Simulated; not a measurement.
## AgBr (model cell, started as layered BN type): following an unstable mode

Wanted: the energy along a soft mode of AgBr (model cell, started as layered BN type) and the structure at the end.

Main program and level: unnamed code; DFT PBE, scalar-relativistic, plane waves, PAW; PAW set soft_1.

The structure was built from a prototype and need not be the compound's stable phase.

## Step 1: The starting structure

Symmetry: P6_3/mmc, No. 194, hexagonal system. Conventional cell: a = 4.713 Å, b = 4.713 Å, c = 6.201 Å, α = 90.00°, β = 90.00°, γ = 120.00°. Nearest to Ag lie 5 Br at 2.72 to 3.10 Å. Br has 5 Ag at 2.72 to 3.10 Å nearest. Farther neighbours and most contacts between anions are not listed.

## Step 2: The dispersion

The cell comes from relaxations at this level that are not shown. Stability and thermal properties need the whole zone. Linear response on a 3×3×2 q mesh gives force constants as far as a supercell of that size would, and the tensors from the zone-centre run are typed in so that the long-range dipole term is interpolated apart.

Contents of input.yaml:

```yaml
crystal:
  lattice:
    - [4.7134688954, 0.0, 0.0]
    - [-2.3567344477, 4.0819838033, 0.0]
    - [0.0, 0.0, 6.2006314807]
  atoms:
    - { symbol: Ag, position: [0.3333333333, 0.6666666667, 0.25] }
    - { symbol: Ag, position: [0.6666666667, 0.3333333333, 0.75] }
    - { symbol: Br, position: [0.6666666667, 0.3333333333, 0.25] }
    - { symbol: Br, position: [0.3333333333, 0.6666666667, 0.75] }
kpoints:
  mp_grid: { grid: [9, 9, 6] }
hamiltonian:
  xc: pbe
  pseudopotentials: { kind: paw, paw: { folder: soft_1 } }
scf:
  occupations: { method: fixed }
output:
  eigenvalues: true
phonons:
  method: dfpt
  qmesh: [3, 3, 2]
  temperatures: { t_max: 1000, t_step: 50 }
  qpath:
    path:
      - [[0.0, 0.0, 0.0], [0.5, 0.0, 0.0], [0.33333333, 0.33333333, 0.0], [0.0, 0.0, 0.0], [0.0, 0.0, 0.5], [0.5, 0.0, 0.5], [0.33333333, 0.33333333, 0.5], [0.0, 0.0, 0.5]]
      - [[0.5, 0.0, 0.5], [0.5, 0.0, 0.0]]
      - [[0.33333333, 0.33333333, 0.5], [0.33333333, 0.33333333, 0.0]]
    npoints: 10
  non_analytic_term:
    high_frequency_dielectric_tensor: [[4.7717, 0.0, 0.0], [0.0, 4.7717, 0.0], [0.0, 0.0, 4.6096]]
    born_effective_charges:
      - { species: Ag, tensor: [[1.385, 0.0, 0.0], [0.0, 1.385, 0.0], [0.0, 0.0, 1.3649]] }
      - { species: Ag, tensor: [[1.385, 0.0, 0.0], [0.0, 1.385, 0.0], [0.0, 0.0, 1.3649]] }
      - { species: Br, tensor: [[-1.385, 0.0, 0.0], [0.0, -1.385, 0.0], [0.0, 0.0, -1.3649]] }
      - { species: Br, tensor: [[-1.385, 0.0, 0.0], [0.0, -1.385, 0.0], [0.0, 0.0, -1.3649]] }
    source: "zone-centre run at this cell"
```

Command:

```bash
dft run input.yaml --threads 4 --pin off --max-ram 10240MiB --backend cpu --events-out ev --progress --plain --runs-dir out
```

Numbers of over 12 decimals in the logs are rounded to 6 here.

The program printed:

```text
Warning: phonons: the dynamical matrix that this run interpolates holds no multipole term above the dipole-dipole one, and a site of this crystal is no centre of inversion, so its interpolated transverse optical and acoustic branches and sound speeds can stay off near Gamma, and the density of states and the thermodynamics with them. What a run solves at a wave vector of phonons.qpoints, Gamma apart, where the deck admits one, is free of this, and under fd what a larger phonons.supercell samples
Engine: dft, aarch64-unknown-linux-gnu
Pseudopotentials: kind: paw
Pseudopotential: Ag, paw, valence charge 19, recommended cutoff 420 eV (normal), soft_1/Ag.paw
Pseudopotential: Br, paw, valence charge 7, recommended cutoff 420 eV (normal), soft_1/Br.paw
Functional definition: PBE
  parameter kappa = 0.804
  parameter beta = 0.066725
  exchange = pbe_x(kappa = kappa, mu = beta*pi^2/3)
  correlation = pbe_c(beta = beta)
Crystal: 4 atoms, lattice volume = 119.302 Å³
Basis set: ecut = 420 eV, 2283 PW (Γ), exchange–correlation on 64×64×96 points (8 copies of the dense FFT grid, shifted against one another)
Bands: 32, of which v1, the nominal top of the filled ones, is band 26 counted from 1 (25 counted from 0)
Symmetry: 24 space group operations
k-points: 48 of 486
Non-local potential: Ag, projectors of the file, l = 0: 3, l = 1: 2, l = 2: 2, l = 3: 1
Non-local potential: Br, projectors of the file, l = 0: 2, l = 1: 2, l = 2: 2
PAW form: soft (Blöchl's): semilocal exchange-correlation on the pseudo side does not see the compensation charge
PAW one-centre angular grid: Ag, 590 points (default); XC on 64 Gauss nodes
PAW one-centre angular grid: Br, 110 points (default); XC on 64 Gauss nodes
Initial density: superposition of atomic densities (chi_scale 0.1, normalization cell, long waves kept (reshape's long-wave potential 0.00 eV rms))
Initial wavefunctions: pseudopotential atomic-orbital guess
Functional: x = pbe(κ = 0.804, μ = 0.219515), c = pbe(β = 0.066725)
SCF iter   1: F=—  HF=-20749.734525 eV  |F-HF|=—  |Δ(HF+E_count)|=         —  Δρ=3.96e-2  dr2=2.46e0  ethr=3.10e-3  ⟨swp⟩=4.2  Hψ=4877  notcnv=0  defer=185
preconditioner: auto → Resta (q_TF=auto, 2.376 Å⁻¹)  ε∞=5.2  [insulator: Δε(μ)=1.240 eV  Ē_g=10.012 eV  n_scr=22 (ndim 8)  ℏωp=20.4 eV  f_vac=0.153  ε∞_Penn≈5.2]
SCF iter   2: F=—  HF=-20748.979824 eV  |F-HF|=—  |Δ(HF+E_count)|=   7.55e-1  Δρ=1.07e-2  dr2=1.44e-1  ethr=3.10e-3  ⟨swp⟩=3.0  Hψ=2908  notcnv=0  defer=192
SCF iter   3: F=—  HF=-20748.950375 eV  |F-HF|=—  |Δ(HF+E_count)|=   2.94e-2  Δρ=4.79e-3  dr2=2.65e-2  ethr=2.77e-4  ⟨swp⟩=3.4  Hψ=3011  notcnv=0  defer=190
SCF iter   4: F=—  HF=-20748.949373 eV  |F-HF|=—  |Δ(HF+E_count)|=   1.00e-3  Δρ=1.22e-3  dr2=2.86e-3  ethr=5.10e-5  ⟨swp⟩=3.1  Hψ=2521  notcnv=0  defer=192
SCF iter   5: F=—  HF=-20748.950606 eV  |F-HF|=—  |Δ(HF+E_count)|=   1.23e-3  Δρ=3.66e-4  dr2=3.67e-4  ethr=5.50e-6  ⟨swp⟩=2.1  Hψ=2310  notcnv=0  defer=192
SCF iter   6: F=—  HF=-20748.951188 eV  |F-HF|=—  |Δ(HF+E_count)|=   5.81e-4  Δρ=7.14e-5  dr2=9.01e-6  ethr=7.06e-7  ⟨swp⟩=2.0  Hψ=2309  notcnv=0  defer=192
SCF iter   7: F=—  HF=-20748.951222 eV  |F-HF|=—  |Δ(HF+E_count)|=   3.45e-5  Δρ=2.84e-5  dr2=1.22e-6  ethr=1.73e-8  ⟨swp⟩=2.0  Hψ=2351  notcnv=0  defer=169
SCF iter   8: F=—  HF=-20748.951229 eV  |F-HF|=—  |Δ(HF+E_count)|=   6.66e-6  Δρ=4.88e-6  dr2=2.74e-8  ethr=2.34e-9  ⟨swp⟩=2.0  Hψ=2333  notcnv=0  defer=136
SCF iter   9: F=—  HF=-20748.951229 eV  |F-HF|=—  |Δ(HF+E_count)|=   5.36e-8  Δρ=7.28e-7  dr2=7.74e-10  ethr=5.28e-11  ⟨swp⟩=2.0  Hψ=2260  notcnv=0  defer=142
SCF iter  10: F=—  HF=-20748.951229 eV  |F-HF|=—  |Δ(HF+E_count)|=   3.06e-9  Δρ=2.04e-7  dr2=6.20e-11  ethr=1.49e-12  ⟨swp⟩=2.0  Hψ=2307  notcnv=0  defer=146
SCF iter  11: F=-20748.951229 eV  HF=-20748.951229 eV  |F-HF|=1.82e-11  |Δ(HF+E_count)|=  1.49e-10  Δρ=3.51e-8  dr2=1.53e-12  ethr=1.00e-12  ⟨swp⟩=12.3  Hψ=9912  notcnv=0
SCF 1 converged in 11 iterations: F = -20748.951229 eV  dr2 = 1.53e-12
  greatest PAW one-centre occupation: 1.001 electrons in one spin orbital (limit 2), on the Ag atom at site 1 (counted from 0), in its partial waves of l = 0
NSCF: frozen V_eff on 48 k-points
NSCF: frozen V_eff on 100 k-points
DFPT response loops at q = (0, 0, 0) (fractional): preconditioner auto → none (the input reference at scf.mixing.eps_inf says where Resta's filter doesn't serve); β = 0.50; Broyden in place of MSR1
NSCF: frozen V_eff on 200 k-points
DFPT response loops at q = (0, 0, -0.5) (fractional): mixed as the last ones told, above
NSCF: frozen V_eff on 360 k-points
DFPT response loops at q = (0, 0.333333, 0) (fractional): mixed as the last ones told, above
NSCF: frozen V_eff on 360 k-points
DFPT response loops at q = (0, 0.333333, -0.5) (fractional): mixed as the last ones told, above
NSCF: frozen V_eff on 360 k-points
DFPT response loops at q = (0.333333, 0.333333, 0) (fractional): mixed as the last ones told, above
NSCF: frozen V_eff on 360 k-points
DFPT response loops at q = (0.333333, 0.333333, -0.5) (fractional): mixed as the last ones told, above
SCF converged after 11 iterations
Free energy (F): -20748.951229 eV
Harris-Foulkes:  -20748.951229 eV  (|F-HF|=1.82e-11)
Internal energy: -20748.951229 eV  (E = F + TS)
E sigma→0 (E₀):  -20748.951229 eV
Fermi energy:    4.987928 eV
--- Per-component energies (eV) ---
  E_band       = -868.590729
  E_kinetic    = 1199.426821
  E_local      = -7400.550373  (includes V_loc(G=0)·N_el)
  E_nonlocal   = 170.790712
  E_hartree    = 3397.421034
  E_xc         = -707.595763
  E_vxc        = -614.466915  (∫ρ·V_xc dr)
  E_paw        = -12543.652675  (= ΣΔE_a)
  E_vpaw       = -1018.633760  (= ΣTr[D̂ρ^β])
  E_aug_tail   = 0.000749  (compensation charges beyond the density's cutoff)
  E_ewald      = -4864.791734
  E_smearing   = -0.000000  (= −TS)
  E_closure    = 0.000000  (closes the sum)
  Σ components = -20748.951229   (vs F -20748.951229, Δ=0.00e0)
--- Band table (eV; the first three rows and the last of 48) ---
  k-point 0: bands = [... 22 lower, 4.6308, 4.6308, 4.9879, 4.9879, 6.1596, 7.3688, 11.7400, 11.7400, ... 2 higher]
  k-point 1: bands = [... 22 lower, 4.6620, 4.6620, 4.9729, 4.9729, 6.5386, 7.5276, 11.6876, 11.6876, ... 2 higher]
  k-point 2: bands = [... 22 lower, 4.7431, 4.7431, 4.9244, 4.9244, 7.3780, 7.9126, 11.6397, 11.6397, ... 2 higher]
  k-point 47: bands = [... 22 lower, 3.1781, 3.1781, 4.8853, 4.8853, 10.3494, 10.3494, 10.5019, 10.5019, ... 2 higher]
--- Phonons (Γ-DFPT): 4 representative perturbations + reference (Σ response iterations 12) ---
  ASR residual: 7.975e-5 → 0.000e0 eV/Å²; symmetrization residual: 2.085e-6 eV/Å²
  ASR residual per site (eV/Å²): 7.97e-5 7.97e-5 4.44e-5 4.44e-5
  Γ frequencies (cm⁻¹): -26.85 0.00 0.00 0.00 28.20 29.86 29.86 91.87 112.62 112.62 121.94 121.94
--- Phonons (arbitrary-q DFPT): 6 irreducible q on the 3×3×2 mesh ---
  q = [0.0000, 0.0000, 0.0000] (star 1, of the zone-centre solve; hermiticity 1.65e-6, symmetrization 2.00e-12): -26.85 -0.00 0.00 0.00 28.20 29.86 29.86 91.87 112.62 112.62 121.94 121.94
  q = [0.0000, 0.0000, -0.5000] (star 1, 4 solved perturbations in 296 linear systems a pass and spin channel, the states on 100 of 486 k-point pairs; hermiticity 9.26e-6, symmetrization 5.29e-10): 21.79 21.79 21.79 21.79 45.09 45.09 77.69 77.69 117.24 117.24 117.24 117.24
  q = [0.0000, 0.3333, 0.0000] (star 6, 6 solved perturbations on 180 of 486 k-point pairs; hermiticity 4.82e-6, symmetrization 1.81e-7): 7.65 15.66 25.97 34.19 35.02 69.06 74.65 80.05 119.76 127.52 131.27 134.23
  q = [0.0000, 0.3333, -0.5000] (star 6, 6 solved perturbations on 180 of 486 k-point pairs; hermiticity 4.21e-6, symmetrization 1.87e-7): 27.32 27.32 35.02 35.02 47.36 47.36 77.57 77.57 125.69 125.69 130.42 130.42
  q = [0.3333, 0.3333, 0.0000] (star 2, 4 solved perturbations in 512 linear systems a pass and spin channel, the states on 180 of 486 k-point pairs; hermiticity 8.61e-6, symmetrization 2.18e-6): 20.62 20.62 25.75 40.61 60.99 60.99 89.35 89.35 120.14 120.14 129.19 142.36
  q = [0.3333, 0.3333, -0.5000] (star 2, 4 solved perturbations in 512 linear systems a pass and spin channel, the states on 180 of 486 k-point pairs; hermiticity 1.99e-5, symmetrization 8.81e-6): 32.81 32.81 34.67 34.67 36.31 36.31 92.37 92.37 123.10 123.10 136.12 136.12
  sum rule: each row above includes the acoustic sum rule's correction from the zone centre's row sums; it moved no ω² by more than (0.45 cm⁻¹)²
  mesh force constants: q→R imaginary residual 0.00e0; ASR residual 7.975e-5 → 0.000e0 eV/Å²; symmetrization residual 6.217e-15 eV/Å²
  interpolated dispersion: 94 rows × 12 modes
  density of states and harmonic sums: on the 15×15×10 q-mesh, interpolated from the force constants of a 3×3×2 supercell (with the dipole–dipole term of supplied tensors)
  largest difference from the sums on the solved wave vectors: F 3.82e-2 eV, S 5.44e-5 and C_V 1.62e-5 eV/K
  zero-point energy: 0.054071 eV/cell   skipped modes (ω ≤ 0): 13, of them read as no rigid motion or as one in doubt: 10 (3.244e-2 modes/cell left out, lowest -26.85 cm⁻¹)   left out of the sums: 2.81e-3 of the cell's modes: C_V's classical limit lies that fraction below 3 k_B per atom; for a crystal, a wire or a layer, F and S can be off by more, and a phonons.interpolated_qmesh denser along its periods is the remedy for the sampling
```

The job ended after 4.4 min (4 threads of Arm Neoverse V2, shared host; peak memory 1.6 GiB; 17 min of CPU time).

The column dr2 measures how far the density is from self-consistency, as an energy; F and HF (Harris–Foulkes) agree once it is small.

This step gave:

```
gap on the k-mesh                                       : 1.172 eV
volume per atom                                         : 29.83 Å³
sum-rule residual before enforcement                    : 7.97e-5 eV/Å²
lowest frequency on the path                            : -26.85 cm⁻¹
point group                                             : 6/mmm
highest frequency on the path or at a solved wavevector : 142.4 cm⁻¹
highest optical mode at the zone centre (no LO-TO term) : 121.9 cm⁻¹
lowest optical zone-centre mode                         : -26.85 cm⁻¹
lowest mode on the q mesh (acoustic modes at Γ apart)   : -26.85 cm⁻¹
```

Frequencies (cm⁻¹) solved at each irreducible wavevector; negative means imaginary. Frequencies by wavevector, by row:

```
q in reciprocal lattice units  star  mode 1  mode 2  mode 3  mode 4  mode 10  mode 11  mode 12
                        0 0 0     1   -26.9       0       0       0    112.6    121.9    121.9
                     0 0 -0.5     1    21.8    21.8    21.8    21.8    117.2    117.2    117.2
                   0 0.3333 0     6     7.7    15.7      26    34.2    127.5    131.3    134.2
                0 0.3333 -0.5     6    27.3    27.3      35      35    125.7    130.4    130.4
              0.3333 0.3333 0     2    20.6    20.6    25.8    40.6    120.1    129.2    142.4
           0.3333 0.3333 -0.5     2    32.8    32.8    34.7    34.7    123.1    136.1    136.1
```

Interpolated from a 3×3×2 q mesh, with the LO-TO term (at Γ the limit along the path; where Γ stands inside the path, tables give the limit on arrival). The phonon branches at the labelled points (cm⁻¹):

```
    point  branch 1  branch 2  branch 3  branch 4  branch 9  branch 10  branch 11  branch 12
        Γ       -27         0         0         0       113        122        122        141
  halfway       -11        13        24        27       118        126        128        137
        M        16        18        24        39       121        129        129        134
  halfway        17        22        23        40       122        123        128        139
        K        21        21        26        41       120        120        129        142
  halfway        -5        17        26        30       121        126        129        136
        Γ       -27         0         0         0       113        122        122        141
  halfway        12        12        28        28       114        114        121        121
        A        22        22        22        22       117        117        117        117
  halfway        26        26        34        34       123        123        129        129
        L        29        29        36        36       128        128        130        130
  halfway        30        30        36        36       125        125        134        134
        H        33        33        35        35       123        123        136        136
  halfway        28        28        35        35       125        125        130        130
        A        22        22        22        22       117        117        117        117
jump to L        29        29        36        36       128        128        130        130
  halfway        21        27        32        36       123        129        130        132
        M        16        18        24        39       121        129        129        134
jump to H        33        33        35        35       123        123        136        136
  halfway        29        29        29        39       122        122        131        141
        K        21        21        26        41       120        120        129        142
```

Symmetry leaves 6 wavevectors to solve. The lowest mode among them, the acoustic zeros apart, lies at Γ and is imaginary, 26.9i cm⁻¹, so the energy falls along it.

## Step 3: The mode frozen in, largest atomic shift 0 Å

The mode followed lies at Γ with frequency 26.8i cm⁻¹, the softest among the wavevectors solved. At small amplitude the distorted cell has space group no. 186 by a symmetry search on the positions. The undistorted cell that holds it gives the zero of energy on the same k mesh.

input.yaml, the sections that differ from step 2:

```yaml
scf:
  occupations: { method: gaussian, width: 0.02 }
output:
  forces: true
  stress: true
  eigenvalues: true
# crystal, kpoints, hamiltonian: as in step 2
# phonons: removed
```

The program printed:

```text
[...]
Crystal: 4 atoms, lattice volume = 119.302 Å³
Basis set: ecut = 420 eV, 2283 PW (Γ), exchange–correlation on 64×64×90 points (8 copies of the dense FFT grid, shifted against one another)
Bands: 32, of which v1, the nominal top of the filled ones, is band 26 counted from 1 (25 counted from 0)
Symmetry: 24 space group operations
[...]
k-points: 48 of 486
[...]
P = ⅓ Tr σ = 0.0014 GPa (0.014 kbar)
--- Band table (eV; the first three rows and the last of 48) ---
  k-point 0: bands = [... 22 lower, 4.6307, 4.6307, 4.9879, 4.9879, 6.1595, 7.3687, 11.7400, 11.7400]
  k-point 1: bands = [... 22 lower, 4.6619, 4.6619, 4.9728, 4.9728, 6.5385, 7.5276, 11.6877, 11.6877]
  k-point 2: bands = [... 22 lower, 4.7430, 4.7430, 4.9243, 4.9243, 7.3780, 7.9126, 11.6398, 11.6398]
  k-point 47: bands = [... 22 lower, 3.1780, 3.1780, 4.8852, 4.8852, 10.3495, 10.3495, 10.5019, 10.5019]
[key lines of the parts left out:]
SCF converged after 8 iterations
Free energy (F): -20748.951229 eV
Fermi energy:    5.573816 eV
```

Elapsed: 2.1 s, on 4 threads; peak memory 0.49 GiB.

Numbers from this step:

```
pressure                         : 0.001370 GPa
energy from the undistorted cell : 0 meV/atom
```

At this level the gap is 1.17 eV on the k-mesh of the self-consistent run, which can miss the band edges.

## Step 4: The mode frozen in, largest atomic shift 0.08 Å

The atoms are moved along the unstable eigenvector, the largest shift by 0.08 Å, with the cell fixed.

input.yaml, the sections that differ from step 3:

```yaml
crystal:
  lattice:
    - [4.7134688954, 0.0, 0.0]
    - [-2.3567344477, 4.0819838033, 0.0]
    - [0.0, 0.0, 6.2006314807]
  atoms:
    - { symbol: Ag, position: [0.3333333333, 0.6666666667, 0.2595571666] }
    - { symbol: Ag, position: [0.6666666667, 0.3333333333, 0.7595571666] }
    - { symbol: Br, position: [0.6666666667, 0.3333333333, 0.2370980883] }
    - { symbol: Br, position: [0.3333333333, 0.6666666667, 0.7370980883] }
# kpoints, hamiltonian, scf, output: as in step 3
```

The program printed:

```text
[...]
Crystal: 4 atoms, lattice volume = 119.302 Å³
Basis set: ecut = 420 eV, 2283 PW (Γ), exchange–correlation on 64×64×90 points (8 copies of the dense FFT grid, shifted against one another)
Bands: 32, of which v1, the nominal top of the filled ones, is band 26 counted from 1 (25 counted from 0)
Symmetry: 12 space group operations
[...]
k-points: 48 of 486 (time reversal used)
[...]
P = ⅓ Tr σ = 0.0705 GPa (0.705 kbar)
--- Band table (eV; the first three rows and the last of 48) ---
  k-point 0: bands = [... 22 lower, 4.6125, 4.6125, 4.9893, 4.9893, 6.1633, 7.3902, 11.7395, 11.7396]
  k-point 1: bands = [... 22 lower, 4.6447, 4.6447, 4.9727, 4.9727, 6.5465, 7.5460, 11.6878, 11.6878]
  k-point 2: bands = [... 22 lower, 4.7288, 4.7288, 4.9201, 4.9201, 7.3882, 7.9240, 11.6416, 11.6416]
  k-point 47: bands = [... 22 lower, 3.2057, 3.2057, 4.8743, 4.8743, 10.3533, 10.3533, 10.5250, 10.5250]
[key lines of the parts left out:]
SCF converged after 8 iterations
Free energy (F): -20748.952939 eV
Fermi energy:    5.576418 eV
```

Run time: 3.5 s. Hardware: 4 threads; peak memory 0.46 GiB.

Numbers from this step:

- pressure: 0.07052 GPa
- gap on the k-mesh: 1.174 eV
- energy from the undistorted cell: -0.428 meV/atom

The energy, extrapolated to zero smearing, is -0.43 meV/atom against the undistorted cell.

The run ends at a pressure of 0.07 GPa, with forces up to 0.0076 eV/Å.

## Step 5: Energy along the mode, all amplitudes (two of the runs are shown above)

An imaginary frequency means negative curvature, so the energy should fall and then rise again as anharmonic terms take over.

Numbers from this step:

```yaml
depth_at_the_lowest_point_sampled: 0.428 meV/atom
largest_atomic_shift_at_that_point: 0.08 Å
```

Energy from the parent against largest atomic shift:

```
largest atomic shift (Å)  energy from the parent (meV/atom)
                  0.0000                                  0
                  0.0400                             -0.137
                  0.0800                             -0.428
                  0.1400                              -0.26
                  0.2200                               5.32
```

Displacement at unit largest shift by atom:

```
atom  x (Å)  y (Å)  z (Å)  size
 Ag1   0.00   0.00   0.74  0.74
 Ag2   0.00   0.00   0.74  0.74
 Br3   0.00   0.00  -1.00  1.00
 Br4   0.00   0.00  -1.00  1.00
```

The lowest of the steps tried is at 0.08 Å, 0.428 meV/atom below the parent; the bottom of the well need not coincide with a step.

(Part 1 of 3 ends here.)

[Logs are printed without paths, hosts, clocks, repeated set-up lines and the standing remarks that a program may print on its own settings, such as how far it seeks lower states.]

[Hosts, paths, dates, database ids (printed as entryN), source tags and the programs' standing remarks are cut or masked in the printed files.]
